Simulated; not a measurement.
# Zn (P6_3/mmc, 2 atoms in the cell): modes against biaxial strain in the (0001) plane, that of a and b, part 2 of 3

Aim: how do the optical modes of Zn (P6_3/mmc, 2 atoms in the cell) shift and split under this strain?

DFT PBEsol, scalar-relativistic, plane waves, PAW; PAW set soft_1.

So far: The structure; Relaxation.

The database entry behind the starting cell differs from later determinations by our own check (about 0.3 % long), so it need not match the best structure at ambient conditions.

## (3) Tight relaxation

Phonons need small forces and stress, so the relaxation is finished with tight tolerances on 18×18×8 k points.

The input, input.yaml:

```yaml
crystal:
  lattice:
    - [2.5916768916, 0.0, 0.0]
    - [-1.2958384458, 2.2444580265, 0.0]
    - [0.0, 0.0, 4.8987631356]
  atoms:
    - { symbol: Zn, position: [0.3333333333, 0.6666666667, 0.25] }
    - { symbol: Zn, position: [0.6666666667, 0.3333333333, 0.75] }
kpoints:
  mp_grid: { grid: [18, 18, 8] }
hamiltonian:
  xc: pbesol
  pseudopotentials: { kind: paw, paw: { folder: soft_1 }, xc_functional: pbe }
scf:
  occupations: { method: methfessel_paxton, width: 0.2 }
output:
  forces: true
  stress: true
  eigenvalues: true
relax:
  adjacent_minimum: "off"
  f_tol: 0.001
  max_steps: 60
  cell: { stress_tol: 0.01 }
```

Launch:

```bash
$ dft run input.yaml --threads 4 --pin off --max-ram 10240MiB --backend cpu --events-out ev --progress --plain --runs-dir out
```

Numbers of over 12 decimals in the logs are rounded to 6 here.

Output:

```text
[...]
Crystal: 2 atoms, lattice volume = 28.496 Å³
Basis set: ecut = 420 eV, 563 PW (Γ), exchange–correlation on 36×36×72 points (8 copies of the dense FFT grid, shifted against one another)
Bands: 16, of which v1, the nominal top of the filled ones, is band 12 counted from 1 (11 counted from 0)
Symmetry: 24 space group operations
[...]
k-points: 185 of 2592
[...]
k-point 184: bands = [... 8 lower, 4.6463, 4.6463, 12.8344, 12.8344, 13.6933, 13.6933, 14.3329, 14.3329]
--- Relaxed structure (5 steps of the walk, 5 accepted, 1 SCFs on fresh bases) ---
[...]
cell:  # Å, volume = 28.5139 Å³
    - [2.590639, 0, 0]
    - [-1.295320, 2.243559, 0]
    - [0, 0, 4.905831]
  atoms:
    - { symbol: Zn, position: [0.333333, 0.666667, 0.25] }
    - { symbol: Zn, position: [0.666667, 0.333333, 0.750000] }
[key lines of the parts left out:]
SCF converged after 5 iterations
Free energy (F): -6561.815484 eV
Fermi energy:    11.917778 eV
P = ⅓ Tr σ = -0.0000 GPa (-0.000 kbar)
```

It took 5.9 s on 4 threads of Arm Neoverse V2, shared host; peak memory 0.38 GiB.

Step by step:

```
step  energy less that of the first step (eV)  largest force component (eV/Å)  pressure (GPa)  volume (Å³)
   1                                   0.0000                          0.0000            0.00        28.50
   2                                   0.0000                          0.0000            0.00        28.50
   3                                   0.0000                          0.0000            0.05        28.50
   4                                   0.0000                          0.0000           -0.03        28.52
   5                                   0.0000                          0.0000            0.00        28.51
  6*                                   0.0000                          0.0000            0.00        28.51
```

Relaxation steps marked * repeat the geometry before them on a plane-wave basis chosen anew for their cell, so energy and pressure can jump there.

The run keeps the 24 symmetry operations that it works with, so distortions that break them were not tested.

```
conventional cell, symmetrised  before  after  change
                         a (Å)   2.592  2.591  -0.0 %
                         b (Å)   2.592  2.591  -0.0 %
                         c (Å)   4.899  4.906  +0.1 %
              volume (Å³/atom)   14.25  14.26  +0.1 %
```

Final coordinates:

```cif
data_structure
_symmetry_space_group_name_H-M 'P 1'
_symmetry_Int_Tables_number 1
_cell_length_a 2.5906
_cell_length_b 2.5906
_cell_length_c 4.9058
_cell_angle_alpha 90.000
_cell_angle_beta 90.000
_cell_angle_gamma 120.000
_cell_volume 28.51
loop_
_atom_site_label
_atom_site_type_symbol
_atom_site_fract_x
_atom_site_fract_y
_atom_site_fract_z
_atom_site_occupancy
Zn1 Zn 0.33333 0.66667 0.25000 1
Zn2 Zn 0.66667 0.33333 0.75000 1
```

This step gave:

```yaml
pressure: -4.38e-5 GPa
volume_per_atom: 14.26 Å³
```

The forces vanish by symmetry and the pressure is 0.000 GPa, within the tolerances set. The cell now holds 14.26 Å³/atom.

## (4) Zone-centre response at rest

The force constants come from the linear response of the density to a displacement.

The modes at rest are the reference of the series.

input.yaml, the sections that differ from step 3:

```yaml
crystal:
  lattice:
    - [2.5906392341, 0.0, 0.0]
    - [-1.2953196171, 2.2435593888, 0.0]
    - [0.0, 0.0, 4.905831178]
  atoms:
    - { symbol: Zn, position: [0.3333333333, 0.6666666667, 0.25] }
    - { symbol: Zn, position: [0.6666666667, 0.3333333333, 0.75] }
output:
  eigenvalues: true
phonons:
  method: dfpt
# kpoints, hamiltonian, scf: as in step 3
# relax: removed
```

Output:

```text
zone centre: on kpoints.mp_grid the ground state, and the responses unless they are solved on pairs of k-points, stand on 455 of the mesh's 2592 k-points, reduced under 4 symmetry operations, with k and −k counted as one. Each operation leaves every solved displacement unchanged or reverses it
[...]
Crystal: 2 atoms, lattice volume = 28.514 Å³
Basis set: ecut = 420 eV, 563 PW (Γ), exchange–correlation on 36×36×72 points (8 copies of the dense FFT grid, shifted against one another)
Bands: 16, of which v1, the nominal top of the filled ones, is band 12 counted from 1 (11 counted from 0)
Symmetry: 24 space group operations
k-points: 455 of 2592 (irreducible under 4 space group operations, time reversal used)
[...]
SCF iter   1: F=—  HF=-6562.123146 eV  |F-HF|=—  |Δ(HF+E_count)|=         —  Δρ=6.93e-2  dr2=1.02e0  ethr=3.10e-3  ⟨swp⟩=5.8  Hψ=43110  notcnv=0
[...]
SCF iter   8: F=-6561.815484 eV  HF=-6561.815484 eV  |F-HF|=1.82e-12  |Δ(HF+E_count)|=  1.04e-10  S|Δr|=    0.00e0  Δρ=1.22e-7  dr2=1.83e-12  ethr=1.00e-12  ⟨swp⟩=5.5  Hψ=44026  notcnv=0
SCF 1 converged in 8 iterations: F = -6561.815484 eV  dr2 = 1.83e-12
[...]
DFPT response loops at Γ: preconditioner auto → Kerker (q_TF=auto, 2.651 Å⁻¹) (partly filled bands, converged f_vac=0.000); β = 1.00, the filter's whole step (`scf.mixing.beta` (0.50) is not read by the response loops under this deck's `scf.mixing.preconditioner`; to damp them name `kerker` or `kerker_dos`, under which they read `scf.mixing.beta`, and type it under 1.00, their step now; both keys bind the ground state too); Broyden in place of MSR1
SCF converged after 8 iterations
[...]
Free energy (F): -6561.815484 eV
[...]
Internal energy: -6561.815371 eV  (E = F + TS)
E sigma→0 (E₀):  -6561.815456 eV
Entropy (-TS):   -0.000113 eV (-0.057 meV/atom)
Fermi energy:    11.917778 eV
[...]
--- Band table (eV; the first three rows and the last of 455) ---
  k-point 0: bands = [... 8 lower, 4.4518, 4.6662, 4.6662, 7.7314, 8.6075, 25.2149, 28.9909, 30.4102]
  k-point 1: bands = [... 8 lower, 4.4628, 4.6602, 4.6602, 6.6028, 9.9518, 23.6473, 30.5077, 30.5077]
  k-point 2: bands = [... 8 lower, 4.4923, 4.6424, 4.6424, 5.3780, 11.8424, 21.1325, 30.7928, 30.7928]
  k-point 454: bands = [... 8 lower, 4.7186, 4.7186, 9.0207, 9.0207, 16.0106, 16.0106, 17.6407, 17.6407]
--- Phonons (Γ-DFPT): 2 representative perturbations + reference, on 455 of 2592 k-points (Σ response iterations 7) ---
  k mesh reduced under 4 symmetry operations, with k and −k counted as one. Each operation leaves every solved displacement unchanged or reverses it
  ASR residual: 3.757e-5 → 0.000e0 eV/Å²; symmetrization residual: 2.065e-10 eV/Å²
  ASR residual per site (eV/Å²): 3.76e-5 3.76e-5
  Γ frequencies (cm⁻¹): 0.00 0.00 0.00 73.09 73.09 141.74
  non-analytic LO–TO correction: not included (Born effective charges unavailable; polar crystals: no LO–TO splitting at Γ)
```

Run time: 13 s. Hardware: 4 threads; peak memory 1 GiB.

Reading the cycles: dr2 is the Hartree energy of the density residual (eV), the measure of convergence; HF is the Harris–Foulkes estimate of the energy, which meets the free energy F at convergence.

This step gave:

```
sum-rule residual before enforcement                    : 3.76e-5 eV/Å²
point group                                             : 6/mmm
highest optical mode at the zone centre (no LO-TO term) : 141.7 cm⁻¹
lowest optical zone-centre mode                         : 73.09 cm⁻¹
```

Patterns of degenerate modes are one choice out of their space. Modes at Γ:

```
mode  frequency (cm⁻¹)  symmetry
   1               0.0  acoustic
   2               0.0  acoustic
   3               0.0  acoustic
   4              73.1       E2g
   5              73.1       E2g
   6             141.7       B1g
```

Displacements in mode 5 (73.1 cm⁻¹), the largest set to 1:
```
Zn1  0.00 -1.00  0.00
Zn2  0.00  1.00  0.00
```

Displacements in mode 6 (141.7 cm⁻¹), the largest set to 1:
```
Zn1  0.00  0.00  1.00
Zn2  0.00  0.00 -1.00
```

Before it was imposed, the acoustic sum rule was missed by 3.8e-5 eV/Å². Small misses are needed for a sound result but don't prove that mesh and cutoff are converged. The lowest optical mode is real, 73.1 cm⁻¹.

## (5) A member of the series: biaxial strain of +4 % in the (0001) plane, that of a and b

The cell takes a biaxial strain of +4 % in the (0001) plane, that of a and b. The strained lengths are held, while the rest of the cell and the atoms relax.

input.yaml, the sections that differ from step 4:

```yaml
crystal:
  lattice:
    - [2.6942648035, 0.0, 0.0]
    - [-1.3471324018, 2.3333017644, 0.0]
    - [0.0, 0.0, 4.5811078212]
  atoms:
    - { symbol: Zn, position: [0.3333333333, 0.6666666667, 0.25] }
    - { symbol: Zn, position: [0.6666666667, 0.3333333333, 0.75] }
output:
  forces: true
  stress: true
  eigenvalues: true
relax:
  adjacent_minimum: "off"
  f_tol: 0.001
  max_steps: 60
  cell: { stress_tol: 0.01, fix: [a, b, gamma] }
# kpoints, hamiltonian, scf: as in step 4
# phonons: removed
```

Output:

```text
[...]
Crystal: 2 atoms, lattice volume = 28.799 Å³
Basis set: ecut = 420 eV, 549 PW (Γ), exchange–correlation on 40×40×64 points (8 copies of the dense FFT grid, shifted against one another)
Bands: 16, of which v1, the nominal top of the filled ones, is band 12 counted from 1 (11 counted from 0)
Symmetry: 24 space group operations
[...]
k-points: 185 of 2592
[...]
k-point 184: bands = [... 8 lower, 5.0725, 5.0725, 12.5218, 12.5218, 13.7814, 13.7814, 14.0419, 14.0419]
--- Relaxed structure (6 steps of the walk, 6 accepted, 1 SCFs on fresh bases) ---
[...]
cell:  # Å, volume = 27.8275 Å³
    - [2.694265, 2.886748975174345e-11, 0.0]
    - [-1.347132, 2.333302, 0.0]
    - [0.0, 0.0, 4.426523]
  atoms:
    - { symbol: Zn, position: [0.333333, 0.666667, 0.250000] }
    - { symbol: Zn, position: [0.666667, 0.333333, 0.75] }
[key lines of the parts left out:]
SCF converged after 6 iterations
Free energy (F): -6561.797285 eV
Fermi energy:    12.353764 eV
P = ⅓ Tr σ = -0.0303 GPa (-0.303 kbar)
```

Run time: 7.3 s. Hardware: 4 threads; peak memory 0.38 GiB; 27 s of CPU time.

The steps of the relaxation:

```
step  energy less that of the first step (eV)  largest force component (eV/Å)  pressure (GPa)  volume (Å³)
   1                                   0.0000                          0.0000           -2.66        28.80
   2                                  -0.0014                          0.0000           -2.27        28.64
   3                                  -0.0047                          0.0000           -0.52        27.98
   4                                  -0.0049                          0.0000            0.39        27.70
   5                                  -0.0049                          0.0000           -0.13        27.86
   6                                  -0.0049                          0.0000           -0.03        27.83
  7*                                  -0.0042                          0.0000           -0.03        27.83
```

Relaxation steps marked * repeat the geometry before them on a plane-wave basis chosen anew for their cell, so energy and pressure can jump there.

Forces are held to the 24 operations that the run works with; a distortion that breaks them can't arise in this run.

```
conventional cell, symmetrised  before  after  change
                         a (Å)   2.694  2.694  -0.0 %
                         b (Å)   2.694  2.694  -0.0 %
                         c (Å)   4.581  4.427  -3.4 %
              volume (Å³/atom)   14.40  13.91  -3.4 %
```

Final coordinates:

```xyz
2
Lattice="2.6943 0.0000 0.0000 -1.3471 2.3333 0.0000 0.0000 0.0000 4.4265" Properties=species:S:1:pos:R:3 pbc="T T T"
Zn    0.0000    1.5555    1.1066
Zn    1.3471    0.7778    3.3199
```

This step gave:

```
pressure        : -0.03033 GPa
volume per atom : 13.91 Å³
```

The forces vanish by symmetry.

## (6) Modes of this member: biaxial strain of +4 % in the (0001) plane, that of a and b

The zone-centre modes follow for biaxial strain of +4 % in the (0001) plane, that of a and b.

input.yaml, the sections that differ from step 5:

```yaml
crystal:
  lattice:
    - [2.6942648035, 0.0, 0.0]
    - [-1.3471324018, 2.3333017644, 0.0]
    - [0.0, 0.0, 4.4265228516]
  atoms:
    - { symbol: Zn, position: [0.3333333333, 0.6666666667, 0.25] }
    - { symbol: Zn, position: [0.6666666667, 0.3333333333, 0.75] }
output:
  eigenvalues: true
phonons:
  method: dfpt
# kpoints, hamiltonian, scf: as in step 5
# relax: removed
```

Output:

```text
[...]
Crystal: 2 atoms, lattice volume = 27.827 Å³
Basis set: ecut = 420 eV, 549 PW (Γ), exchange–correlation on 40×40×60 points (8 copies of the dense FFT grid, shifted against one another)
Bands: 16, of which v1, the nominal top of the filled ones, is band 12 counted from 1 (11 counted from 0)
Symmetry: 24 space group operations
k-points: 455 of 2592 (irreducible under 4 space group operations, time reversal used)
[...]
SCF iter   1: F=—  HF=-6562.114691 eV  |F-HF|=—  |Δ(HF+E_count)|=         —  Δρ=7.02e-2  dr2=1.04e0  ethr=3.10e-3  ⟨swp⟩=5.8  Hψ=42938  notcnv=0
[...]
SCF iter   8: F=-6561.797285 eV  HF=-6561.797285 eV  |F-HF|=3.64e-12  |Δ(HF+E_count)|=  2.60e-10  S|Δr|=    0.00e0  Δρ=1.28e-7  dr2=1.64e-12  ethr=1.00e-12  ⟨swp⟩=5.6  Hψ=43888  notcnv=0
SCF 1 converged in 8 iterations: F = -6561.797285 eV  dr2 = 1.64e-12
[...]
SCF converged after 8 iterations
[...]
Free energy (F): -6561.797285 eV
[...]
Internal energy: -6561.798136 eV  (E = F + TS)
E sigma→0 (E₀):  -6561.797498 eV
Entropy (-TS):   0.000851 eV (0.426 meV/atom)
Fermi energy:    12.353764 eV
[...]
--- Band table (eV; the first three rows and the last of 455) ---
  k-point 0: bands = [... 8 lower, 4.6327, 5.0535, 5.0535, 8.8121, 10.8427, 28.1377, 28.1377, 29.9671]
  k-point 1: bands = [... 8 lower, 4.6674, 5.0476, 5.0476, 7.6991, 12.2018, 28.2623, 28.2623, 28.8753]
  k-point 2: bands = [... 8 lower, 4.7465, 5.0266, 5.0266, 6.2103, 14.4461, 25.7550, 28.6263, 28.6263]
  k-point 454: bands = [... 8 lower, 5.1255, 5.1255, 9.1901, 9.1901, 15.6642, 15.6642, 17.2004, 17.2004]
[...]
ASR residual: 1.970e-5 → 0.000e0 eV/Å²; symmetrization residual: 4.345e-10 eV/Å²
  ASR residual per site (eV/Å²): 1.97e-5 1.97e-5
  Γ frequencies (cm⁻¹): 0.00 0.00 0.00 90.34 90.34 196.62
[...]
```

Elapsed: 13 s, on 4 threads; peak memory 0.98 GiB.

Numbers from this step:

```yaml
sum_rule_residual_before_enforcement: 1.97e-5 eV/Å²
highest_optical_mode_at_the_zone_centre_no_lo_to_term: 196.6 cm⁻¹
lowest_optical_zone_centre_mode: 90.34 cm⁻¹
```

Patterns of degenerate modes are one choice out of their space. Modes at Γ:

```
mode  frequency (cm⁻¹)  symmetry
   1               0.0  acoustic
   2               0.0  acoustic
   3               0.0  acoustic
   4              90.3       E2g
   5              90.3       E2g
   6             196.6       B1g
```

The lowest optical mode is real, 90.3 cm⁻¹, and the highest lies at 196.6 cm⁻¹.

Between step 4 and this run (strain 4 %) the value for the highest optical mode at the zone centre (no LO-TO term) moves from 142 cm⁻¹ to 197 cm⁻¹ (+39 %).

## (7) Relaxation of a member: biaxial strain of -4 % in the (0001) plane, that of a and b

The cell takes a biaxial strain of -4 % in the (0001) plane, that of a and b. The strained lengths are held, while the rest of the cell and the atoms relax.

input.yaml, the sections that differ from step 6:

```yaml
crystal:
  lattice:
    - [2.4870136647, 0.0, 0.0]
    - [-1.2435068323, 2.1538170132, 0.0]
    - [0.0, 0.0, 5.0259143318]
  atoms:
    - { symbol: Zn, position: [0.3333333333, 0.6666666667, 0.25] }
    - { symbol: Zn, position: [0.6666666667, 0.3333333333, 0.75] }
output:
  forces: true
  stress: true
  eigenvalues: true
relax:
  adjacent_minimum: "off"
  f_tol: 0.001
  max_steps: 60
  cell: { stress_tol: 0.01, fix: [a, b, gamma] }
# kpoints, hamiltonian, scf: as in step 6
# phonons: removed
```

Output:

```text
[...]
Crystal: 2 atoms, lattice volume = 26.922 Å³
Basis set: ecut = 420 eV, 503 PW (Γ), exchange–correlation on 36×36×72 points (8 copies of the dense FFT grid, shifted against one another)
Bands: 16, of which v1, the nominal top of the filled ones, is band 12 counted from 1 (11 counted from 0)
Symmetry: 24 space group operations
[...]
k-points: 185 of 2592
[...]
--- Relaxed structure (4 steps of the walk, 4 accepted, 1 SCFs on fresh bases) ---
[...]
cell:  # Å, volume = 27.3513 Å³
    - [2.487014, -2.886752940390581e-11, -7.344217725273625e-19]
    - [-1.243507, 2.153817, 3.6721088625629867e-19]
    - [-1.4841659153357547e-18, 0.0, 5.106123]
  atoms:
    - { symbol: Zn, position: [0.333333, 0.666667, 0.250000] }
    - { symbol: Zn, position: [0.666667, 0.333333, 0.750000] }
[key lines of the parts left out:]
SCF converged after 6 iterations
Free energy (F): -6561.734327 eV
Fermi energy:    12.210711 eV
P = ⅓ Tr σ = 8.0723 GPa (80.723 kbar)
```

Elapsed: 5.1 s, on 4 threads; peak memory 0.38 GiB.

[end of part 2 of 3]

[Logs are printed without paths, hosts, clocks, repeated set-up lines and the standing remarks that a program may print on its own settings, such as how far it seeks lower states.]

[Hosts, paths, dates, database ids (printed as entryN), source tags and the programs' standing remarks are cut or masked in the printed files.]
